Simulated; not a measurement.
## The perfect Mo wire along [110], 9 atoms a period

What gap, if any, does the Mo wire along [110], 9 atoms a period have, and how many channels would it open?

Calculated with an electronic-structure code; DFT PBE, plane waves, PAW; relaxation of a wire's period; PAW set soft_1, in the first sound run; inputs show where later runs differ.

## (1) Starting point

The cell holds 9 atoms: 9 Mo. Its edges and angles: a = 9.960 Å, b = 11.269 Å, c = 4.469 Å, α = 90.0°, β = 90.0°, γ = 90.0°. Vacuum lies along a and b. The structure's axis is c.

## (2) Relaxation of atoms and period

Band widths follow the bond lengths, so the wire is relaxed first. The atoms and the third cell vector are free; the box across stays fixed as vacuum. A Fermi-Dirac smearing is set since the result may be a metal. The pressure printed is a third of the stress's trace over the whole box, vacuum included; only the stress along the axis is relaxed.

File input.yaml:

```yaml
crystal:
  lattice:
    - [9.96, 0.0, 0.0]
    - [0.0, 11.269, 0.0]
    - [0.0, 0.0, 4.4689148571]
  atoms:
    - { symbol: Mo, position: [0.341365462, 0.698279781, 0.0] }
    - { symbol: Mo, position: [0.5, 0.499996222, 0.0] }
    - { symbol: Mo, position: [0.658634538, 0.698279781, 0.0] }
    - { symbol: Mo, position: [0.341365462, 0.499996222, 0.5] }
    - { symbol: Mo, position: [0.5, 0.301712663, 0.5] }
    - { symbol: Mo, position: [0.5, 0.698279781, 0.5] }
    - { symbol: Mo, position: [0.658634538, 0.499996222, 0.5] }
    - { symbol: Mo, position: [0.341365462, 0.301712663, 0.0] }
    - { symbol: Mo, position: [0.658634538, 0.301712663, 0.0] }
kpoints:
  mp_grid: { grid: [1, 1, 18] }
scf:
  occupations: { method: fermi_dirac, width: 0.05 }
hamiltonian:
  xc: pbe
  pseudopotentials: { kind: paw, paw: { folder: soft_1 } }
relax:
  cell: { fix: [a, b, alpha, beta, gamma] }
  max_steps: 45
  f_tol: 0.03
```

Launch:

```console
dft run input.yaml --threads 4 --pin off --max-ram 16384MiB --backend cpu --events-out ev --progress --plain --runs-dir out
```

Numbers of over 12 decimals in the logs are rounded to 6 here.

The log of the run:

```text
Engine: dft, x86_64-unknown-linux-gnu
Pseudopotentials: kind: paw
Pseudopotential: Mo, paw, valence charge 14, recommended cutoff 420 eV (normal), soft_1/Mo.paw
Functional definition: PBE
  parameter kappa = 0.804
  parameter beta = 0.066725
  exchange = pbe_x(kappa = kappa, mu = beta*pi^2/3)
  correlation = pbe_c(beta = beta)
Crystal: 9 atoms, lattice volume = 501.588 Å³
Basis set: ecut = 420 eV, 9823 PW (Γ), exchange–correlation on 144×160×60 points (8 copies of the dense FFT grid, shifted against one another)
Bands: 76, of which v1, the nominal top of the filled ones, is band 63 counted from 1 (62 counted from 0)
Symmetry: 8 space group operations
Space group: Pmmm (ITA 47), of the structure as read, at distance tolerance 7.9e-5 Å
k-points: 10 of 18
Non-local potential: Mo, projectors of the file, l = 0: 3, l = 1: 2, l = 2: 2, l = 3: 1
PAW form: soft (Blöchl's): semilocal exchange-correlation on the pseudo side does not see the compensation charge
PAW one-centre angular grid: Mo, 590 points (default); XC on 64 Gauss nodes
Initial density: superposition of atomic densities (neutral atoms: chi_scale 0, normalization atom)
Initial wavefunctions: pseudopotential atomic-orbital guess
Functional: x = pbe(κ = 0.804, μ = 0.219515), c = pbe(β = 0.066725)
SCF iter   1: F=—  HF=-44593.970346 eV  |F-HF|=—  |Δ(HF+E_count)|=         —  Δρ=5.84e-2  dr2=5.95e1  ethr=3.10e-3  ⟨swp⟩=8.7  Hψ=3131  notcnv=0
preconditioner: auto → LDOS  [metal: Δε(μ)=0.101 eV  Ē_g=3.387 eV  σ=0.050 eV  W_gap=0.40  n_scr=82 (ndim 8)  ℏωp=12.2 eV  f_vac=0.481  D(μ)=9.55/eV (n_scr^D=52)  β→1.0]
SCF iter   2: F=—  HF=-44605.790002 eV  |F-HF|=—  |Δ(HF+E_count)|=    1.18e1  Δρ=9.63e-2  dr2=2.81e2  ethr=3.10e-3  ⟨swp⟩=5.3  Hψ=2585  notcnv=0  recentre
SCF iter   3: F=—  HF=-44585.159051 eV  |F-HF|=—  |Δ(HF+E_count)|=    2.06e1  Δρ=2.59e-2  dr2=1.29e1  ethr=3.10e-3  ⟨swp⟩=4.9  Hψ=2256  notcnv=0
SCF iter   4: F=—  HF=-44583.706351 eV  |F-HF|=—  |Δ(HF+E_count)|=    1.45e0  Δρ=7.96e-3  dr2=7.61e-1  ethr=3.10e-3  ⟨swp⟩=3.9  Hψ=1323  notcnv=0
SCF iter   5: F=—  HF=-44583.627166 eV  |F-HF|=—  |Δ(HF+E_count)|=   7.92e-2  Δρ=3.07e-3  dr2=7.50e-2  ethr=6.04e-4  ⟨swp⟩=3.2  Hψ=1224  notcnv=0
SCF iter   6: F=—  HF=-44583.632302 eV  |F-HF|=—  |Δ(HF+E_count)|=   5.14e-3  Δρ=1.20e-3  dr2=1.68e-2  ethr=5.95e-5  ⟨swp⟩=2.5  Hψ=1193  notcnv=0
SCF iter   7: F=—  HF=-44583.633195 eV  |F-HF|=—  |Δ(HF+E_count)|=   8.93e-4  Δρ=4.77e-4  dr2=2.07e-3  ethr=1.33e-5  ⟨swp⟩=2.0  Hψ=1122  notcnv=0
SCF iter   8: F=—  HF=-44583.633291 eV  |F-HF|=—  |Δ(HF+E_count)|=   9.58e-5  Δρ=1.35e-4  dr2=1.97e-4  ethr=1.64e-6  ⟨swp⟩=2.1  Hψ=1023  notcnv=0
SCF iter   9: F=—  HF=-44583.633344 eV  |F-HF|=—  |Δ(HF+E_count)|=   5.30e-5  Δρ=4.78e-5  dr2=2.59e-5  ethr=1.57e-7  ⟨swp⟩=2.0  Hψ=1044  notcnv=0
SCF iter  10: F=—  HF=-44583.633375 eV  |F-HF|=—  |Δ(HF+E_count)|=   3.11e-5  Δρ=1.83e-5  dr2=2.38e-6  ethr=2.05e-8  ⟨swp⟩=2.1  Hψ=1058  notcnv=0
SCF iter  11: F=—  HF=-44583.633375 eV  |F-HF|=—  |Δ(HF+E_count)|=   6.80e-7  Δρ=5.37e-6  dr2=2.09e-7  ethr=1.89e-9  ⟨swp⟩=2.7  Hψ=1336  notcnv=0
SCF iter  12: F=-44583.633376 eV  HF=-44583.633376 eV  |F-HF|=5.10e-9  |Δ(HF+E_count)|=   2.05e-7  Δρ=2.06e-6  dr2=4.09e-8  ethr=7.94e-11  ⟨swp⟩=5.7  Hψ=2680  notcnv=0
SCF 1 converged in 12 iterations: F = -44583.633376 eV  dr2 = 4.09e-8
  greatest PAW one-centre occupation: 0.999 electrons in one spin orbital (limit 2), on the Mo atom at site 1 (counted from 0), in its partial waves of l = 0
relax step   1: F+E_penalty+E_count = -44583.63337571 eV  Δ(F+E_penalty+E_count) = +0.000e0 eV  max|allowed force component| = 2.562e0 eV/Å  Δτ_max = 0.0000 Å  P = -8.621 GPa  Ω = 501.588 Å³  fix = [a, b, alpha, beta, gamma]  reactions: a -7.370, b -7.155 GPa  (12 SCF iters, dr2 threshold 1.00e-7 eV, accepted)
Crystal: 9 atoms, lattice volume = 483.901 Å³
Basis set: ecut = 420 eV, 9415 PW (Γ), exchange–correlation on 144×160×60 points (8 copies of the dense FFT grid, shifted against one another)
Initial density: handed on by an earlier stage of this run
Initial wavefunctions: those handed on with the density
SCF iter   1: F=—  HF=-44586.971069 eV  |F-HF|=—  |Δ(HF+E_count)|=         —  Δρ=2.26e-2  dr2=5.71e0  ethr=3.10e-3  ⟨swp⟩=11.3  Hψ=3389  notcnv=0
preconditioner: auto → LDOS  [metal: Δε(μ)=0.012 eV  Ē_g=3.312 eV  σ=0.050 eV  W_gap=0.06  n_scr=82 (ndim 8)  ℏωp=12.4 eV  f_vac=0.528  D(μ)=14.70/eV (n_scr^D=112)  β→1.0]
SCF iter   2: F=—  HF=-44587.169399 eV  |F-HF|=—  |Δ(HF+E_count)|=   1.98e-1  Δρ=2.07e-2  dr2=6.88e0  ethr=3.10e-3  ⟨swp⟩=3.4  Hψ=1415  notcnv=0
SCF iter   3: F=—  HF=-44586.520195 eV  |F-HF|=—  |Δ(HF+E_count)|=   6.49e-1  Δρ=2.97e-3  dr2=5.92e-2  ethr=3.10e-3  ⟨swp⟩=2.6  Hψ=1175  notcnv=0
SCF iter   4: F=—  HF=-44586.518413 eV  |F-HF|=—  |Δ(HF+E_count)|=   1.78e-3  Δρ=1.29e-3  dr2=1.40e-2  ethr=4.70e-5  ⟨swp⟩=3.6  Hψ=1475  notcnv=0
SCF iter   5: F=—  HF=-44586.518476 eV  |F-HF|=—  |Δ(HF+E_count)|=   6.28e-5  Δρ=5.17e-4  dr2=2.65e-3  ethr=1.11e-5  ⟨swp⟩=2.0  Hψ=1097  notcnv=0
SCF iter   6: F=—  HF=-44586.518658 eV  |F-HF|=—  |Δ(HF+E_count)|=   1.82e-4  Δρ=1.82e-4  dr2=2.11e-4  ethr=2.10e-6  ⟨swp⟩=2.2  Hψ=1021  notcnv=0
SCF iter   7: F=—  HF=-44586.518681 eV  |F-HF|=—  |Δ(HF+E_count)|=   2.29e-5  Δρ=5.67e-5  dr2=2.42e-5  ethr=1.68e-7  ⟨swp⟩=2.2  Hψ=1050  notcnv=0
SCF iter   8: F=—  HF=-44586.518695 eV  |F-HF|=—  |Δ(HF+E_count)|=   1.43e-5  Δρ=2.54e-5  dr2=6.72e-6  ethr=1.92e-8  ⟨swp⟩=2.5  Hψ=1147  notcnv=0
SCF iter   9: F=-44586.518695 eV  HF=-44586.518696 eV  |F-HF|=2.75e-7  |Δ(HF+E_count)|=   5.50e-7  Δρ=7.88e-6  dr2=6.20e-7  ethr=7.14e-10  ⟨swp⟩=4.2  Hψ=3071  notcnv=0
SCF 2 converged in 9 iterations: F = -44586.518695 eV  dr2 = 6.20e-7
relax step   2: F+E_penalty+E_count = -44586.51869525 eV  Δ(F+E_penalty+E_count) = -2.885e0 eV  max|allowed force component| = 7.550e-1 eV/Å  Δτ_max = 0.1983 Å  P = -1.615 GPa  Ω = 483.901 Å³  energy of the carried Pulay correction = +1.008e-3 eV  fix = [a, b, alpha, beta, gamma]  reactions: a -0.371, b -1.001 GPa  (9 SCF iters, dr2 threshold 9.00e-7 eV, accepted)
Crystal: 9 atoms, lattice volume = 462.746 Å³
Basis set: ecut = 420 eV, 9021 PW (Γ), exchange–correlation on 144×160×60 points (8 copies of the dense FFT grid, shifted against one another)
iter 1 solved again at ethr=7.75e-4 eV; its pass at ethr=3.10e-3 eV (dr2=9.76e-1 eV) is discarded
SCF iter   1: F=—  HF=-44586.956694 eV  |F-HF|=—  |Δ(HF+E_count)|=         —  Δρ=1.28e-2  dr2=1.01e0  ethr=7.75e-4  ⟨swp⟩=1.8  Hψ=4478  notcnv=0
preconditioner: auto → LDOS  [metal: Δε(μ)=0.045 eV  Ē_g=3.439 eV  σ=0.050 eV  W_gap=0.22  n_scr=82 (ndim 8)  ℏωp=12.7 eV  f_vac=0.525  D(μ)=10.35/eV (n_scr^D=70)  β→1.0]
SCF iter   2: F=—  HF=-44586.963563 eV  |F-HF|=—  |Δ(HF+E_count)|=   6.87e-3  Δρ=7.82e-3  dr2=9.38e-1  ethr=7.75e-4  ⟨swp⟩=3.3  Hψ=1232  notcnv=0
SCF iter   3: F=—  HF=-44586.885754 eV  |F-HF|=—  |Δ(HF+E_count)|=   7.78e-2  Δρ=2.71e-3  dr2=1.02e-1  ethr=7.44e-4  ⟨swp⟩=2.7  Hψ=1274  notcnv=0
SCF iter   4: F=—  HF=-44586.877952 eV  |F-HF|=—  |Δ(HF+E_count)|=   7.80e-3  Δρ=7.12e-4  dr2=3.54e-3  ethr=8.11e-5  ⟨swp⟩=2.1  Hψ=1151  notcnv=0
SCF iter   5: F=—  HF=-44586.877534 eV  |F-HF|=—  |Δ(HF+E_count)|=   4.18e-4  Δρ=2.36e-4  dr2=5.38e-4  ethr=2.81e-6  ⟨swp⟩=3.0  Hψ=1195  notcnv=0
SCF iter   6: F=—  HF=-44586.877443 eV  |F-HF|=—  |Δ(HF+E_count)|=   9.10e-5  Δρ=8.46e-5  dr2=7.42e-5  ethr=4.27e-7  ⟨swp⟩=2.0  Hψ=1027  notcnv=0
SCF iter   7: F=—  HF=-44586.877465 eV  |F-HF|=—  |Δ(HF+E_count)|=   2.20e-5  Δρ=3.47e-5  dr2=1.29e-5  ethr=5.88e-8  ⟨swp⟩=2.2  Hψ=1153  notcnv=0
SCF iter   8: F=—  HF=-44586.877469 eV  |F-HF|=—  |Δ(HF+E_count)|=   4.11e-6  Δρ=1.22e-5  dr2=1.63e-6  ethr=1.02e-8  ⟨swp⟩=2.1  Hψ=1039  notcnv=0
SCF iter   9: F=-44586.877470 eV  HF=-44586.877470 eV  |F-HF|=4.64e-8  |Δ(HF+E_count)|=   3.85e-7  Δρ=4.13e-6  dr2=2.01e-7  ethr=7.14e-10  ⟨swp⟩=5.3  Hψ=2784  notcnv=0
SCF 3 converged in 9 iterations: F = -44586.877470 eV  dr2 = 2.01e-7
relax step   3: F+E_penalty+E_count = -44586.87746967 eV  Δ(F+E_penalty+E_count) = -3.588e-1 eV  max|allowed force component| = 4.270e-1 eV/Å  Δτ_max = 0.1362 Å  P = +1.064 GPa  Ω = 462.746 Å³  energy of the carried Pulay correction = +2.262e-3 eV  fix = [a, b, alpha, beta, gamma]  reactions: a +1.051, b +1.440 GPa  (9 SCF iters, dr2 threshold 9.00e-7 eV, accepted)
[...]
relax step   4: F+E_penalty+E_count = -44586.92823357 eV  Δ(F+E_penalty+E_count) = -5.076e-2 eV  max|allowed force component| = 7.321e-2 eV/Å  Δτ_max = 0.0420 Å  P = -0.277 GPa  Ω = 462.523 Å³  energy of the carried Pulay correction = +2.276e-3 eV  fix = [a, b, alpha, beta, gamma]  reactions: a -0.212, b -0.046 GPa  (8 SCF iters, dr2 threshold 9.00e-7 eV, accepted)
[...]
relax step   5: F+E_penalty+E_count = -44586.93160878 eV  Δ(F+E_penalty+E_count) = -3.375e-3 eV  max|allowed force component| = 1.475e-1 eV/Å  Δτ_max = 0.0188 Å  P = -0.059 GPa  Ω = 459.737 Å³  energy of the carried Pulay correction = +2.445e-3 eV  fix = [a, b, alpha, beta, gamma]  reactions: a +0.099, b -0.231 GPa  (7 SCF iters, dr2 threshold 8.20e-7 eV, accepted)
[...]
relax step   6: F+E_penalty+E_count = -44586.93455378 eV  Δ(F+E_penalty+E_count) = -2.945e-3 eV  max|allowed force component| = 6.412e-2 eV/Å  Δτ_max = 0.0242 Å  P = -0.003 GPa  Ω = 458.769 Å³  energy of the carried Pulay correction = +2.504e-3 eV  fix = [a, b, alpha, beta, gamma]  reactions: a -0.018, b -0.022 GPa  (7 SCF iters, dr2 threshold 9.00e-7 eV, accepted)
[...]
relax step   7: F+E_penalty+E_count = -44586.93533264 eV  Δ(F+E_penalty+E_count) = -7.789e-4 eV  max|allowed force component| = 9.711e-4 eV/Å  Δτ_max = 0.0068 Å  P = -0.022 GPa  Ω = 459.083 Å³  energy of the carried Pulay correction = +2.485e-3 eV  fix = [a, b, alpha, beta, gamma]  reactions: a +0.015, b -0.087 GPa  (6 SCF iters, dr2 threshold 2.57e-7 eV, accepted)
Initial wavefunctions: pseudopotential atomic-orbital guess (no wavefunctions were taken with the density)
iter 1 solved again at ethr=4.99e-7 eV; its pass at ethr=3.10e-3 eV (dr2=6.29e-4 eV) is discarded
SCF iter   1: F=—  HF=-44586.932361 eV  |F-HF|=—  |Δ(HF+E_count)|=         —  Δρ=1.02e-4  dr2=7.48e-6  ethr=4.99e-7  ⟨swp⟩=4.4  Hψ=5482  notcnv=0
preconditioner: auto → LDOS  [metal: Δε(μ)=0.061 eV  Ē_g=3.351 eV  σ=0.050 eV  W_gap=0.28  n_scr=86 (ndim 8)  ℏωp=12.7 eV  f_vac=0.515  D(μ)=11.26/eV (n_scr^D=82)  β→1.0]
SCF iter   2: F=—  HF=-44586.932519 eV  |F-HF|=—  |Δ(HF+E_count)|=   1.58e-4  Δρ=1.95e-5  dr2=1.52e-6  ethr=5.93e-9  ⟨swp⟩=2.8  Hψ=1499  notcnv=0
SCF iter   3: F=—  HF=-44586.932519 eV  |F-HF|=—  |Δ(HF+E_count)|=   2.60e-7  Δρ=1.02e-5  dr2=7.88e-7  ethr=1.21e-9  ⟨swp⟩=2.1  Hψ=1413  notcnv=0
SCF iter   4: F=—  HF=-44586.932519 eV  |F-HF|=—  |Δ(HF+E_count)|=   1.44e-7  Δρ=2.55e-6  dr2=3.01e-8  ethr=6.26e-10  ⟨swp⟩=2.2  Hψ=1066  notcnv=0
SCF iter   5: F=—  HF=-44586.932519 eV  |F-HF|=—  |Δ(HF+E_count)|=   1.21e-8  Δρ=7.92e-7  dr2=5.00e-9  ethr=2.39e-11  ⟨swp⟩=3.9  Hψ=1769  notcnv=0
SCF iter   6: F=—  HF=-44586.932519 eV  |F-HF|=—  |Δ(HF+E_count)|=  4.80e-10  Δρ=2.28e-7  dr2=8.22e-10  ethr=3.97e-12  ⟨swp⟩=2.0  Hψ=1042  notcnv=0
SCF iter   7: F=-44586.932519 eV  HF=-44586.932519 eV  |F-HF|=1.46e-11  |Δ(HF+E_count)|=  2.91e-11  Δρ=8.36e-8  dr2=6.88e-11  ethr=1.00e-12  ⟨swp⟩=4.2  Hψ=3090  notcnv=0
SCF 8 converged in 7 iterations: F = -44586.932519 eV  dr2 = 6.88e-11
relax step   8: F+E_penalty+E_count = -44586.93251890 eV  Δ(F+E_penalty+E_count) = +2.814e-3 eV  max|allowed force component| = 1.263e-3 eV/Å  Δτ_max = 0.0000 Å  P = -0.020 GPa  Ω = 459.083 Å³  fix = [a, b, alpha, beta, gamma]  reactions: a +0.020, b -0.085 GPa  stress off target by 4.98e-3 GPa on what of the cell is left free  SCF on the basis re-selected at this cell (its energy is not comparable with the rows above)  (7 SCF iters)
basis re-selected at this cell: Δ(F+E_penalty+E_count) = +2.814e-3 eV, ΔP = +0.003 GPa vs the last step (what re-selecting the basis moved, of the pressure what is left beyond the Pulay correction that the steps carried, after the strain that the cell walked since its last selection, with what the two solves' SCF thresholds leave and, on support functions, any second-order correction that the steps lacked; it is no m [...]
SCF converged after 7 iterations
Free energy (F): -44586.932519 eV
Harris-Foulkes:  -44586.932519 eV  (|F-HF|=1.46e-11)
Internal energy: -44586.835075 eV  (E = F + TS)
E sigma→0 (E₀):  -44586.883797 eV
Entropy (-TS):   -0.097444 eV (-10.827 meV/atom)
Fermi energy:    3.946114 eV
--- Per-component energies (eV) ---
  E_band       = -2625.365916
  E_kinetic    = 3799.913619
  E_local      = -42535.090610  (includes V_loc(G=0)·N_el)
  E_nonlocal   = 1358.658107
  E_hartree    = 19079.423586
  E_xc         = -1571.468898
  E_vxc        = -1957.260418  (∫ρ·V_xc dr)
  E_paw        = -28914.863399  (= ΣΔE_a)
  E_vpaw       = -1450.434946  (= ΣTr[D̂ρ^β])
  E_aug_tail   = 0.000430  (compensation charges beyond the density's cutoff)
  E_ewald      = 4196.592089
  E_smearing   = -0.097444  (= −TS)
  E_closure    = 0.000000  (closes the sum)
  Σ components = -44586.932519   (vs F -44586.932519, Δ=0.00e0)
--- Forces (eV/Å), atoms counted from 1 ---
  atom   1  Mo    -0.00056360     0.00015910     0.00000000
  atom   2  Mo    -0.00000000     0.00000000     0.00000000
  atom   3  Mo     0.00056360     0.00015910    -0.00000000
  atom   4  Mo    -0.00016619     0.00000000     0.00000000
  atom   5  Mo     0.00000000    -0.00126314     0.00000000
  atom   6  Mo    -0.00000000     0.00126314    -0.00000000
  atom   7  Mo     0.00016619    -0.00000000    -0.00000000
  atom   8  Mo    -0.00056360    -0.00015910     0.00000000
  atom   9  Mo     0.00056360    -0.00015910    -0.00000000
  max |Σ_I F_I| component: 2.17e-19 eV/Å
--- Stress (GPa, compression-positive) ---
        0.019945       0.000000      -0.000000
        0.000000      -0.084683      -0.000000
       -0.000000      -0.000000       0.004980
  P = ⅓ Tr σ = -0.0199 GPa (-0.199 kbar)
--- Relaxed structure (7 steps of the walk, 7 accepted, 1 SCFs on fresh bases) ---
  F+E_penalty+E_count = -44586.93251890 eV   max|allowed force component| = 1.263e-3 eV/Å   (the final SCF, on the basis selected at the relaxed cell)
  cell:  # Å, volume = 459.0833 Å³
    - [9.96, 0.0, 0.0]
    - [0.0, 11.269, 0.0]
    - [0.0, 0.0, 4.090221]
  atoms:
    - { symbol: Mo, position: [0.351476, 0.680303, 0.0] }
    - { symbol: Mo, position: [0.500000, 0.499996, 0.0] }
    - { symbol: Mo, position: [0.648524, 0.680303, 0.0] }
    - { symbol: Mo, position: [0.345425, 0.499996, 0.5] }
    - { symbol: Mo, position: [0.500000, 0.302140, 0.5] }
    - { symbol: Mo, position: [0.500000, 0.697853, 0.5] }
    - { symbol: Mo, position: [0.654575, 0.499996, 0.5] }
    - { symbol: Mo, position: [0.351476, 0.319689, 0.0] }
    - { symbol: Mo, position: [0.648524, 0.319689, 0.0] }
```

Elapsed: 42 s, on 4 threads of Intel Xeon Platinum 8488C (Sapphire Rapids), shared host; peak memory 1.3 GiB.

(Continued in part 2 of 2.)

[Logs are printed without paths, hosts, clocks, repeated set-up lines and the standing remarks that a program may print on its own settings, such as how far it seeks lower states.]

[Hosts, paths, dates, database ids (printed as entryN), source tags and the programs' standing remarks are cut or masked in the printed files.]
